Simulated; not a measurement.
# SnOs (built on the sites of a database entry of ZrRu): phonon inputs changed

Aim: a phonon run on SnOs (built on the sites of a database entry of ZrRu) at the usual settings, then tests of other inputs against it.

Main program and level: unnamed code; DFT PBE, scalar-relativistic, plane waves, norm-conserving pseudopotentials.

This is a report of a sequence of runs, with most program output left out.

The structure was built from a prototype and need not be the compound's stable phase.

## (1) Starting point

The structure is cubic, space group Pm-3m (No. 221). Conventional cell: a = 3.254 Å, b = 3.254 Å, c = 3.254 Å, α = 90.00°, β = 90.00°, γ = 90.00°. Nearest to Sn lie 8 Os at 2.82 Å. Os has 8 Sn at 2.82 Å nearest. Farther neighbours are not listed.

## (2) Modes at Γ

The cell comes from relaxations at this level that are not shown. The zone centre comes first: it holds the modes that light can see, as far as symmetry allows. No field response is asked, since the mesh shows no gap.

File input.yaml:

```yaml
crystal:
  lattice:
    - [3.2538998202, 0.0, 0.0]
    - [0.0, 3.2538998202, 0.0]
    - [0.0, 0.0, 3.2538998202]
  atoms:
    - { symbol: Sn, position: [0.5, 0.5, 0.5] }
    - { symbol: Os, position: [0.0, 0.0, 0.0] }
kpoints:
  mp_grid: { grid: [12, 12, 12] }
hamiltonian:
  xc: pbe
  pseudopotentials: { kind: nc }
scf:
  occupations: { method: methfessel_paxton, width: 0.15 }
output:
  eigenvalues: true
phonons:
  method: dfpt
```

The run is started by

```sh
$ dft run input.yaml --threads 4 --pin off --max-ram 7168MiB --backend cpu --events-out ev --progress --plain --runs-dir out
```

The job ended after 30 s (4 threads of Arm Neoverse V2, shared host; peak memory 1.6 GiB).

Numbers from this step:

```
volume per atom                                         : 17.23 Å³
gap on the k-mesh                                       : 0 eV
sum-rule residual before enforcement                    : 9.69e-5 eV/Å²
point group                                             : m-3m
highest optical mode at the zone centre (no LO-TO term) : 143.0 cm⁻¹
lowest optical zone-centre mode                         : 143.0 cm⁻¹
```

Patterns of degenerate modes are one choice out of their space. Modes at Γ, with each element's share of the kinetic energy:

| mode | frequency (cm⁻¹) | symmetry | Sn % | Os % |
| --- | --- | --- | --- | --- |
| 1 | 0.0 | acoustic | 38 | 62 |
| 2 | 0.0 | acoustic | 38 | 62 |
| 3 | 0.0 | acoustic | 38 | 62 |
| 4 | 143.0 | T1u | 62 | 38 |
| 5 | 143.0 | T1u | 62 | 38 |
| 6 | 143.0 | T1u | 62 | 38 |

Displacements in mode 4 (143.0 cm⁻¹), the largest set to 1:
```
Sn1  0.00  1.00  0.00
Os2  0.00 -0.62  0.00
```

Before it was imposed, the acoustic sum rule was missed by 9.7e-5 eV/Å². Small misses are needed for a sound result but don't prove that mesh and cutoff are converged. The lowest optical mode is real, 143 cm⁻¹.

## (3) The dispersion

Stability and thermal properties need the whole zone. Linear response on a 4×4×4 q mesh gives force constants as far as a supercell of that size would.

Changes to input.yaml since step 2:

```diff
@@ -19 +19,8 @@
   method: dfpt
+  qmesh: [4, 4, 4]
+  temperatures: { t_max: 1000, t_step: 50 }
+  qpath:
+    path:
+      - [[0.0, 0.0, 0.0], [0.0, 0.5, 0.0], [0.5, 0.5, 0.0], [0.0, 0.0, 0.0], [0.5, 0.5, 0.5], [0.0, 0.5, 0.0]]
+      - [[0.5, 0.5, 0.5], [0.5, 0.5, 0.0]]
+    npoints: 10
```

It took 10 min on 4 threads; peak memory 4.4 GiB; 41 min of CPU time.

This step gave:

```yaml
sum_rule_residual_before_enforcement: 1.76e-4 eV/Å²
lowest_frequency_on_the_path: 0 cm⁻¹
highest_frequency_on_the_path_or_at_a_solved_wavevector: 231.9 cm⁻¹
mean_frequency: 131.5 cm⁻¹
debye_temperature_second_moment: 256 K
logarithmic_mean_frequency: 124.7 cm⁻¹
lowest_mode_on_the_q_mesh_acoustic_modes_at_gamma_apart: 53.59 cm⁻¹
zero_point_energy_per_atom: 24.46 meV
heat_capacity_at_300_k: 24.06 J/(mol atoms K)
vibrational_entropy_at_300_k: 38.20 J/(mol atoms K)
```

Frequencies (cm⁻¹) solved at each irreducible wavevector; negative means imaginary. Frequencies by wavevector, by row:

| q in reciprocal lattice units | star | mode 1 | mode 2 | mode 3 | mode 4 | mode 5 | mode 6 |
| --- | --- | --- | --- | --- | --- | --- | --- |
| 0 0 0 | 1 | 0 | 0 | 0 | 143 | 143 | 143 |
| 0 0 0.25 | 6 | 53.6 | 53.6 | 103.1 | 138.9 | 138.9 | 199.9 |
| 0 0 -0.5 | 3 | 82.5 | 82.5 | 127.5 | 127.5 | 131.2 | 231.9 |
| 0 0.25 0.25 | 12 | 68.3 | 80.7 | 117.3 | 129 | 171.8 | 181.1 |
| 0 0.25 -0.5 | 12 | 91.7 | 107.3 | 116.7 | 118.5 | 173.2 | 197.7 |
| 0 -0.5 -0.5 | 3 | 99.7 | 107.2 | 107.2 | 109 | 193.9 | 193.9 |
| 0.25 0.25 0.25 | 8 | 92 | 92 | 114.8 | 163.4 | 163.4 | 165.8 |
| 0.25 0.25 -0.5 | 12 | 97.7 | 111.3 | 111.9 | 155.1 | 167.3 | 187.3 |
| 0.25 -0.5 -0.5 | 6 | 113.6 | 113.6 | 117.9 | 148.2 | 186.5 | 186.5 |
| -0.5 -0.5 -0.5 | 1 | 132.5 | 132.5 | 132.5 | 179.2 | 179.2 | 179.2 |

Symmetry leaves 10 wavevectors to solve. The lowest mode among them, the acoustic zeros apart, lies at q = (0, 0, 0.25) and is real, 53.6 cm⁻¹.

## (4) Test: a path without a q mesh

The change under test: a path without a q mesh. Against the base run the input also has a cap on SCF iterations.

input.yaml, the sections that differ from step 3:

```yaml
scf:
  occupations: { method: methfessel_paxton, width: 0.15 }
  max_iter: 100
phonons:
  method: dfpt
  qpath: { path: [[0, 0, 0], [0.5, 0, 0]], npoints: 10 }
# crystal, kpoints, hamiltonian, output: as in step 3
```

It took 0.01 s on 4 threads; peak memory 0.15 GiB.

The program refused the input before any cycle.

The program's message: “Error: invalid value for `phonons.qpath`: set with method: dfpt but no qmesh — the dispersion is interpolated from the force constants that qmesh's solves give; without qmesh the run has at most the z …”

The fault put into the input: a path without a q mesh.

## (5) Test: a typed displacement of 0.08 Å

The change under test: a typed displacement of 0.08 Å. A short step drowns in force noise and a long one picks up anharmonic terms. Against the base run the input also has finite displacements, to which this key belongs, in place of linear response, in a 2×2×2 supercell.

input.yaml, the sections that differ from step 4:

```yaml
scf:
  occupations: { method: methfessel_paxton, width: 0.15 }
phonons:
  method: fd
  supercell: [2, 2, 2]
  temperatures: { t_max: 1000, t_step: 50 }
  qpath:
    path:
      - [[0.0, 0.0, 0.0], [0.0, 0.5, 0.0], [0.5, 0.5, 0.0], [0.0, 0.0, 0.0], [0.5, 0.5, 0.5], [0.0, 0.5, 0.0]]
      - [[0.5, 0.5, 0.5], [0.5, 0.5, 0.0]]
    npoints: 10
  amplitude: 0.08
# crystal, kpoints, hamiltonian, output: as in step 4
```

Elapsed: 3.6 min, on 4 threads; peak memory 5.1 GiB.

The run was cut off at the time limit after its SCF cycle had converged; no result of it is taken.

## (6) Test: shifted k mesh

The change under test: shifted k mesh. A shifted mesh samples other points and can lower the symmetry. Against the base run the input also has a 2×2×2 q mesh.

Changes to input.yaml since step 5:

```diff
@@ -9,3 +9,3 @@
 kpoints:
-  mp_grid: { grid: [12, 12, 12] }
+  mp_grid: { grid: [12, 12, 12], shift: [0.5, 0.5, 0.5] }
 hamiltonian:
@@ -18,4 +18,4 @@
 phonons:
-  method: fd
-  supercell: [2, 2, 2]
+  method: dfpt
+  qmesh: [2, 2, 2]
   temperatures: { t_max: 1000, t_step: 50 }
@@ -26,2 +26 @@
     npoints: 10
-  amplitude: 0.08
```

Run time: 82 s. Hardware: 4 threads; peak memory 1.2 GiB; 5.3 min of CPU time.

Numbers from this step:

| Quantity | Value |
| --- | --- |
| sum-rule residual before enforcement | 1.62e-4 eV/Å² |
| highest frequency on the path or at a solved wavevector | 229.9 cm⁻¹ |
| mean frequency | 133.6 cm⁻¹ |
| Debye temperature (second moment) | 259 K |
| logarithmic mean frequency | 127.3 cm⁻¹ |
| highest optical mode at the zone centre (no LO-TO term) | 145.4 cm⁻¹ |
| lowest optical zone-centre mode | 145.4 cm⁻¹ |
| lowest mode on the q mesh (acoustic modes at Γ apart) | 93.16 cm⁻¹ |
| zero-point energy per atom | 24.84 meV |
| heat capacity at 300 K | 24.04 J/(mol atoms K) |
| vibrational entropy at 300 K | 37.71 J/(mol atoms K) |

Frequencies (cm⁻¹) solved at each irreducible wavevector; negative means imaginary. Frequencies by wavevector, by row:

| q in reciprocal lattice units | star | mode 1 | mode 2 | mode 3 | mode 4 | mode 5 | mode 6 |
| --- | --- | --- | --- | --- | --- | --- | --- |
| 0 0 0 | 1 | 0 | 0 | 0 | 145.4 | 145.4 | 145.4 |
| 0 0 -0.5 | 3 | 93.2 | 93.2 | 126.4 | 129 | 129 | 229.9 |
| 0 -0.5 -0.5 | 3 | 103.5 | 106.8 | 106.8 | 109.6 | 192.7 | 192.7 |
| -0.5 -0.5 -0.5 | 1 | 135.5 | 135.5 | 135.5 | 178.6 | 178.6 | 178.6 |

Patterns of degenerate modes are one choice out of their space. The modes at Γ (shares of kinetic energy by element, %):

| mode | frequency (cm⁻¹) | symmetry | Sn % | Os % |
| --- | --- | --- | --- | --- |
| 1 | 0.0 | acoustic | 38 | 62 |
| 2 | 0.0 | acoustic | 38 | 62 |
| 3 | 0.0 | acoustic | 38 | 62 |
| 4 | 145.4 | T1u | 62 | 38 |
| 5 | 145.4 | T1u | 62 | 38 |
| 6 | 145.4 | T1u | 62 | 38 |

With shifted k mesh the modes at Γ move by up to 2.5 cm⁻¹.

## (7) Outcome

| Item | Value |
| --- | --- |
| highest optical mode at the zone centre (no LO-TO term), base | 143 cm⁻¹ |
| lowest optical zone-centre mode, base | 143 cm⁻¹ |
| highest optical mode at the zone centre (no LO-TO term), shifted k mesh | 145 cm⁻¹ |
| lowest optical zone-centre mode, shifted k mesh | 145 cm⁻¹ |

**Reading.** With a path without a q mesh the run was refused at the start: a path without a q mesh. With a typed displacement of 0.08 Å the run was stopped at its time limit after 216 s, which says nothing on the setting. With shifted k mesh the modes at Γ move by up to 2.5 cm⁻¹. With no gap, or one that is small against the smearing, the frequencies hang on the k mesh and the smearing, most of all near Kohn anomalies. Spin-orbit coupling is left out, which can matter for the heavy elements here. A phonon run warned that its eigensolver left some bands unconverged in a pass. The starting cell was built on a prototype and not taken from a measurement, so the phase need not exist. These are harmonic frequencies at zero temperature: anharmonic shifts, linewidths and thermal expansion are left out.

[Logs are printed without paths, hosts, clocks, repeated set-up lines and the standing remarks that a program may print on its own settings, such as how far it seeks lower states.]

[Hosts, paths, dates, database ids (printed as entryN), source tags and the programs' standing remarks are cut or masked in the printed files.]
